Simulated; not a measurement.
## WS2/WS2 (multilayer of trigonal-prismatic sheets): the gap up the ladder of methods

What gap does each level of theory give for WS2/WS2 (multilayer of trigonal-prismatic sheets), and in what time?

Program: an electronic-structure code. Level of theory: density functionals, hybrids and G0W0, plane waves, PAW. Results are calculated unless marked as measured.

### 1. Starting point

The cell holds 6 atoms: 2 W and 4 S. Cell: a = 3.157 Å, b = 3.157 Å, c = 41.700 Å, α = 90.0°, β = 90.0°, γ = 120.0°. Regions: layer 1 (WS2), 3 atoms (1 W and 2 S); layer 2 (WS2), 3 atoms (1 W and 2 S). Vacuum lies along c.

The structure was relaxed with PBE-D3(BJ). At the settings of the band run the largest force is still 0.12 eV/Å. The runs that relaxed it are not among those shown. Spin-orbit coupling is left out unless a step names it. The default PAW set here is soft_2. Its files were made with PBE. The Coulomb interaction is cut off across the vacuum.

### 2. PBE on the 9×9×1 mesh

Levels along a band path and on the mesh show where this functional puts the band edges.

This step: DFT, PBE, plane waves, PAW.

Input file input.yaml:

```yaml
crystal:
  lattice:
    - [3.1568945706, 0.0, 0.0]
    - [-1.5784472853, 2.7339508952, 0.0]
    - [0.0, 0.0, 41.7]
  atoms:
    - { symbol: W, position: [0.3333333333, 0.6666666667, 0.4270641574] }
    - { symbol: S, position: [0.6666666667, 0.3333333333, 0.4648241863] }
    - { symbol: S, position: [0.6666666667, 0.3333333333, 0.3892596599] }
    - { symbol: W, position: [0.6666666667, 0.3333333333, 0.5729358426] }
    - { symbol: S, position: [0.3333333333, 0.6666666667, 0.6107403401] }
    - { symbol: S, position: [0.3333333333, 0.6666666667, 0.5351758137] }
  periodic: [true, true, false]
kpoints:
  mp_grid: { grid: [9, 9, 1] }
  band_path:
    path:
      - [0, 0, 0]
      - [0.5, 0, 0]
      - [0.3333333333333, 0.3333333333333, 0]
      - [0, 0, 0]
    npoints: 10
hamiltonian:
  xc: pbe
scf:
  occupations: { method: fermi_dirac, width: 0.02 }
  n_extra_bands: 6
output:
  eigenvalues: true
  forces: true
  stress: true
  write_density: true
  write_potential: true
  elf: true
  volumetric_format: npy
```

Command:

```console
$ dft run input.yaml --threads 3 --pin off --max-ram 92160MiB --backend cuda --events-out ev --progress --plain --runs-dir out --devices 1 --max-vram 13GiB
```

Numbers of over 12 decimals in the logs are rounded to 6 here.

The log of the run:

```text
scf.n_extra_bands = 6 over 26 filled bands (N_el = 52.0): the run solves 32 bands
GPUs: using 1 of 1 available (devices: 1).
Engine: dft, x86_64-unknown-linux-gnu
Pseudopotentials: kind: paw
Pseudopotential: W, paw, valence charge 14, recommended cutoff 420 eV (normal), W.paw
Pseudopotential: S, paw, valence charge 6, recommended cutoff 420 eV (normal), S.paw
Functional definition: PBE
  parameter kappa = 0.804
  parameter beta = 0.066725
  exchange = pbe_x(kappa = kappa, mu = beta*pi^2/3)
  correlation = pbe_c(beta = beta)
device memory: the entry about to start is reckoned to put 3.0 GiB on a device that reports 50.4 GiB free (of which the cap on the GPU budget leaves the run 13.0 GiB)
GPU FFT provider: cuFFT
GPU libraries: cuBLAS 13.8.2, cuFFT 12.4.0, cuSOLVER 12.3.4
Crystal: 6 atoms, lattice volume = 359.904 Å³
Basis set: ecut = 420 eV, 6919 PW (Γ), exchange–correlation on 48×48×576 points (8 copies of the dense FFT grid, shifted against one another)
Bands: 32, of which v1, the nominal top of the filled ones, is band 26 counted from 1 (25 counted from 0)
Symmetry: 12 space group operations
Space group: P-3m1 (ITA 164), of the structure as read, at distance tolerance 7.1e-5 Å
k-points: 12 of 81
Non-local potential: W, projectors of the file, l = 0: 3, l = 1: 2, l = 2: 2, l = 3: 1
Non-local potential: S, projectors of the file, l = 0: 2, l = 1: 2, l = 2: 2
PAW form: soft (Blöchl's): semilocal exchange-correlation on the pseudo side does not see the compensation charge
PAW one-centre angular grid: W, 590 points (default); XC on 64 Gauss nodes
PAW one-centre angular grid: S, 110 points (default); XC on 64 Gauss nodes
Initial density: superposition of atomic densities (neutral atoms: chi_scale 0, normalization atom), corrected by the library's trained network
Initial wavefunctions: pseudopotential atomic-orbital guess
GPU buffer pool allocated for 165888 grid points (all kernels)
GPU transforms: local potential and band sums: pruned to the plane-wave sphere, on 24×24×288
Functional: x = pbe(κ = 0.804, μ = 0.219515), c = pbe(β = 0.066725)
SCF iter   1: F=—  HF=-24382.775047 eV  |F-HF|=—  |Δ(HF+E_count)|=         —  Δρ=3.02e-3  dr2=4.18e-2  ethr=1.77e-3  ⟨swp⟩=14.4  Hψ=2943  notcnv=0
preconditioner: auto → Resta (q_TF=auto, 1.976 Å⁻¹)  ε∞=3.0  [insulator: Δε(μ)=1.432 eV  Ē_g=8.403 eV  σ=0.020 eV  W_gap=1.00  n_scr=26 (ndim 8)  ℏωp=11.7 eV  f_vac=0.691  D(μ)=0.00/eV (n_scr^D=0)  ε∞_Penn≈3.0  vacuum switching on, ρ_ref=5.1e-3 e/Å³]
SCF iter   2: F=—  HF=-24382.784620 eV  |F-HF|=—  |Δ(HF+E_count)|=   9.57e-3  Δρ=1.83e-3  dr2=2.98e-2  ethr=8.04e-5  ⟨swp⟩=4.8  Hψ=1195  notcnv=0
SCF iter   3: F=—  HF=-24382.783520 eV  |F-HF|=—  |Δ(HF+E_count)|=   1.10e-3  Δρ=1.18e-3  dr2=2.30e-3  ethr=5.74e-5  ⟨swp⟩=3.8  Hψ=724  notcnv=0
SCF iter   4: F=—  HF=-24382.786928 eV  |F-HF|=—  |Δ(HF+E_count)|=   3.41e-3  Δρ=5.47e-4  dr2=2.49e-3  ethr=4.41e-6  ⟨swp⟩=3.4  Hψ=980  notcnv=0
SCF iter   5: F=—  HF=-24382.786895 eV  |F-HF|=—  |Δ(HF+E_count)|=   3.30e-5  Δρ=1.36e-4  dr2=1.32e-4  ethr=4.41e-6  ⟨swp⟩=2.6  Hψ=581  notcnv=0
SCF iter   6: F=—  HF=-24382.786875 eV  |F-HF|=—  |Δ(HF+E_count)|=   1.92e-5  Δρ=3.54e-5  dr2=8.08e-6  ethr=2.55e-7  ⟨swp⟩=3.3  Hψ=887  notcnv=0
SCF iter   7: F=—  HF=-24382.787293 eV  |F-HF|=—  |Δ(HF+E_count)|=   4.17e-4  Δρ=9.81e-6  dr2=1.17e-6  ethr=1.55e-8  ⟨swp⟩=3.2  Hψ=829  notcnv=0
SCF iter   8: F=—  HF=-24382.787293 eV  |F-HF|=—  |Δ(HF+E_count)|=   3.69e-8  Δρ=3.46e-6  dr2=1.09e-7  ethr=2.25e-9  ⟨swp⟩=2.9  Hψ=737  notcnv=0
SCF iter   9: F=-24382.787293 eV  HF=-24382.787293 eV  |F-HF|=1.03e-8  |Δ(HF+E_count)|=   7.54e-9  Δρ=1.18e-6  dr2=1.22e-8  ethr=1.92e-10  ⟨swp⟩=19.6  Hψ=4676  notcnv=0
SCF 1 converged in 9 iterations: F = -24382.787293 eV  dr2 = 1.22e-8
[...]
device memory: the entry about to start is reckoned to put 3.9 GiB on a device that reports 55.6 GiB free (of which the cap on the GPU budget leaves the run 13.0 GiB)
NSCF: frozen V_eff on 31 k-points
SCF converged after 9 iterations
Free energy (F): -24382.787293 eV
Harris-Foulkes:  -24382.787293 eV  (|F-HF|=1.03e-8)
Internal energy: -24382.787293 eV  (E = F + TS)
E sigma→0 (E₀):  -24382.787293 eV
Fermi energy:    -4.567513 eV
--- Per-component energies (eV) ---
  E_band       = -1244.912797
  E_kinetic    = 1333.561452
  E_local      = -192064.031038  (includes V_loc(G=0)·N_el)
  E_nonlocal   = 114.698083
  E_hartree    = 95235.835663
  E_xc         = -924.719632
  E_vxc        = -830.606549  (∫ρ·V_xc dr)
  E_paw        = -19526.292815  (= ΣΔE_a)
  E_vpaw       = -270.221937  (= ΣTr[D̂ρ^β])
  E_aug_tail   = -0.000125  (compensation charges beyond the density's cutoff)
  E_ewald      = 91448.161119
  E_smearing   = -0.000000  (= −TS)
  E_closure    = -0.000000  (closes the sum)
  Σ components = -24382.787293   (vs F -24382.787293, Δ=0.00e0)
--- Forces (eV/Å), atoms counted from 1 ---
  atom   1  W      0.00000000     0.00000000    -0.08631874
  atom   2  S      0.00000000    -0.00000000    -0.02193064
  atom   3  S      0.00000000    -0.00000000    -0.11500485
  atom   4  W      0.00000000    -0.00000000     0.08631874
  atom   5  S      0.00000000     0.00000000     0.11500485
  atom   6  S      0.00000000     0.00000000     0.02193064
  max |Σ_I F_I| component: 1.73e-17 eV/Å
--- 2D stress c σ (N/m, compression-positive) ---
        4.290123       0.000000       0.000000
        0.000000       4.290123       0.000000
        0.000000       0.000000       0.000000
  P = ½ c Tr σ = 4.2901 N/m
--- Band table (eV; the first three rows and the last of 12) ---
  k-point 0: bands = [... 22 lower, -7.2444, -7.2444, -6.0166, -5.2675, -2.7693, -2.7693, -2.7514, -2.7514, ... 2 higher]
  k-point 1: bands = [... 22 lower, -7.2044, -6.8470, -6.0625, -5.5710, -3.0850, -2.9702, -2.8928, -2.8687, ... 2 higher]
  k-point 2: bands = [... 22 lower, -7.4626, -7.0666, -6.4546, -6.3829, -3.5747, -3.1543, -3.1480, -3.0086, ... 2 higher]
  k-point 11: bands = [... 22 lower, -8.0862, -8.0862, -5.7603, -5.6402, -3.7612, -3.7612, -2.7677, -2.0928, ... 2 higher]
```

Wall time 9.2 s (1 × NVIDIA H100 80GB HBM3 (shared by 6 runs) with 3 threads of AMD EPYC 7R13 (Zen 3), shared host); peak memory 1 GiB.

Reading the cycles: dr2 is the Hartree energy of the density residual (eV), the measure of convergence; HF is the Harris–Foulkes estimate of the energy, which meets the free energy F at convergence.

This step gave:

```yaml
filled_bands: 26
gap: 1.353 eV
valence_top_at: Γ
conduction_bottom_at: k = (0.167, 0.167, 0.000)
least_direct_gap: 1.879 eV
cell_height: 41.7 Å
thickness_between_outer_atoms: 9.236 Å
ionisation_potential_top_face: 5.267 eV
electron_affinity_top_face: 3.914 eV
```

Over mesh and path the gap is 1.353 eV, from k = Γ to k = (0.167, 0.167, 0.000). The least direct gap found is 1.879 eV, at k = (0.333, 0.333, 0.000). On the 9×9×1 mesh alone the same run gives 1.450 eV, so that mesh misses an edge of PBE: 1.450 − 1.353 = +0.097 eV.

### 3. PBE+SOC on the 9×9×1 mesh

This run has two-component orbitals with spin-orbit coupling.

This step: DFT, PBE with spin-orbit coupling, plane waves, PAW.

input.yaml, the sections that differ from step 2:

```yaml
kpoints:
  mp_grid: { grid: [9, 9, 1] }
  band_path:
    path:
      - [0.0, 0.0, 0.0]
      - [0.5, 0.0, 0.0]
      - [0.3333333333, 0.3333333333, 0.0]
      - [0.1666666667, 0.1666666667, 0.0]
    npoints: 1
scf:
  occupations: { method: fixed }
  n_extra_bands: 12
magnetization:
  noncollinear: true
  spin_orbit: true
output:
  eigenvalues: true
  forces: true
  stress: true
# crystal, hamiltonian: as in step 2
```

The log of the run:

```text
[...]
GPUs: using 1 of 1 available (devices: 1).
[...]
non-collinear run that drives no moment, with spin-orbit: no starting moment large enough to seed its density (crystal.atoms[].spin), no starting occupations that ask for one, no magnetisation constraint and no magnetic field, so the semilocal B_xc is pinned to zero
[...]
GPU FFT provider: cuFFT
GPU libraries: cuBLAS 13.8.2, cuFFT 12.4.0, cuSOLVER 12.3.4
Crystal: 6 atoms, lattice volume = 359.904 Å³
Basis set: ecut = 420 eV, 6919 PW (Γ), exchange–correlation on 48×48×576 points (8 copies of the dense FFT grid, shifted against one another)
Bands: 64, of which v1, the nominal top of the filled ones, is band 52 counted from 1 (51 counted from 0)
Symmetry: 12 space group operations + 12 with time reversal
[...]
k-points: 12 of 81
[...]
atom   2  S      0.00000000    -0.00000000    -0.02448442
  atom   3  S      0.00000000    -0.00000000    -0.11174495
  atom   4  W      0.00000000    -0.00000000     0.08605431
  atom   5  S      0.00000000     0.00000000     0.11174495
  atom   6  S      0.00000000     0.00000000     0.02448442
  max |Σ_I F_I| component: 2.78e-17 eV/Å
--- 2D stress c σ (N/m, compression-positive) ---
        4.185335       0.000000       0.000000
        0.000000       4.185335       0.000000
        0.000000       0.000000       0.000000
  P = ½ c Tr σ = 4.1853 N/m
--- Band table (eV; the first three rows and the last of 12) ---
  k-point 0: bands = [... 48 lower, -5.9816, -5.9816, -5.2472, -5.2472, -2.8461, -2.8461, -2.8409, -2.8409, ... 8 higher]
  k-point 1: bands = [... 48 lower, -6.0363, -6.0363, -5.5536, -5.5536, -3.1560, -3.1560, -3.0673, -3.0673, ... 8 higher]
  k-point 2: bands = [... 48 lower, -6.4328, -6.4328, -6.3618, -6.3618, -3.6166, -3.6166, -3.2667, -3.2667, ... 8 higher]
  k-point 11: bands = [... 48 lower, -5.9099, -5.9099, -5.4747, -5.4747, -3.8061, -3.8061, -3.7669, -3.7669, ... 8 higher]
[key lines of the parts left out:]
SCF converged after 9 iterations
Magnetization: |M| = 0.0000 μB,  M = (+0.0000, +0.0000, +0.0000) μB
Free energy (F): -24431.999653 eV
Fermi energy:    -5.247236 eV
```

Run time: 16 s. Hardware: 1 × NVIDIA H100 80GB HBM3 (shared by 6 runs) with 3 threads; peak memory 1.1 GiB.

This step gave:

```
gap                             : 1.290 eV
valence top at                  : Γ
conduction bottom at            : k = (0.167, 0.167, 0.000)
least direct gap                : 1.669 eV
cell height                     : 41.7 Å
thickness between outer atoms   : 9.236 Å
ionisation potential (top face) : 5.247 eV
electron affinity (top face)    : 3.957 eV
```

Over mesh and listed points the gap is 1.290 eV, from k = Γ to k = (0.167, 0.167, 0.000). The least direct gap found is 1.669 eV, at k = (0.333, 0.333, 0.000). On the 9×9×1 mesh alone the same run gives 1.385 eV, so that mesh misses an edge of PBE+SOC: 1.385 − 1.290 = +0.095 eV. PBE+SOC against PBE: 1.290 − 1.353 = −0.063 eV, with the same mesh, set of files (read in its fully relativistic form for the spin-orbit run) and cutoff, and both edges at the same k points. The spin-orbit run sees mesh and listed points alone, so its gap is an upper bound: the coupling can move an edge off these points, and the change over the zone, its sign included where it is small, is not known.

### 4. HSE06 on the 9×9×1 mesh

HSE06 mixes in a quarter of exact exchange at short range.

This step: DFT, HSE06, plane waves, PAW.

input.yaml, as its differences from that of step 3:

```diff
@@ -23,12 +23,7 @@
 hamiltonian:
-  xc: pbe
+  xc: hse06
 scf:
   occupations: { method: fixed }
-  n_extra_bands: 12
-magnetization:
-  noncollinear: true
-  spin_orbit: true
+  n_extra_bands: 6
 output:
   eigenvalues: true
-  forces: true
-  stress: true
```

The log of the run:

```text
[...]
GPUs: using 1 of 1 available (devices: 1).
[...]
davidson cushion auto → on  (no smearing: the cushion is to keep the highest requested band from converging to the state above it; pin scf.eigensolver.cushion to override)
[...]
GPU FFT provider: cuFFT
GPU libraries: cuBLAS 13.8.2, cuFFT 12.4.0, cuSOLVER 12.3.4
Crystal: 6 atoms, lattice volume = 359.904 Å³
Basis set: ecut = 420 eV, 6919 PW (Γ)
[...]
k-point 0: bands = [... 22 lower, -7.8692, -7.8692, -6.4776, -5.6698, -2.4562, -2.4562, -2.4252, -2.4252, ... 2 higher]
  k-point 1: bands = [... 22 lower, -7.8762, -7.5168, -6.5436, -6.0085, -2.8317, -2.7017, -2.6074, -2.5695, ... 2 higher]
  k-point 2: bands = [... 22 lower, -8.2030, -7.7780, -6.9893, -6.9101, -3.3698, -2.9170, -2.9149, -2.7609, ... 2 higher]
  k-point 11: bands = [... 22 lower, -8.9229, -8.9229, -6.1682, -6.0392, -3.6698, -3.6698, -2.4311, -1.6824, ... 2 higher]
  the weakly bound empty levels are not read free of the cell's end (exact_exchange)
[key lines of the parts left out:]
Free energy (F): -24386.874115 eV
Fermi energy:    -5.669806 eV
```

Elapsed: 48 s, on 1 × NVIDIA H100 80GB HBM3 (shared by 6 runs) with 3 threads; peak memory 1.9 GiB.

This step gave:

* gap: 1.921 eV
* valence top at: Γ
* conduction bottom at: k = (0.167, 0.167, 0.000)
* least direct gap: 2.369 eV
* ionisation potential (top face): 5.670 eV
* electron affinity (top face): 3.748 eV
* exact-exchange fraction: 0.25

Over mesh and listed points the gap is 1.921 eV, from k = Γ to k = (0.167, 0.167, 0.000). The least direct gap found is 2.369 eV, at k = (0.333, 0.333, 0.000). On the 9×9×1 mesh alone the same run gives 2.000 eV, so that mesh misses an edge of HSE06: 2.000 − 1.921 = +0.079 eV. HSE06 against PBE: 1.921 − 1.353 = +0.568 eV, with the same mesh, files and cutoff, and both edges at the same k points.

[end of part 1 of 2]

[Paths, hosts, dates, memory and timing lines, banners, echoed tables and standing remarks are left out of the program output.]

[Logs are printed without paths, hosts, clocks, repeated set-up lines and the standing remarks that a program may print on its own settings, such as how far it seeks lower states.]

[Runs of the session that timed out or met a known fault of the program may be left out.]

[Cells called generated may have been cut or substituted from an entry of the Crystallography Open Database or the Materials Project.]

[Hosts, paths, dates, database ids (printed as entryN), source tags and the programs' standing remarks are cut or masked in the printed files.]
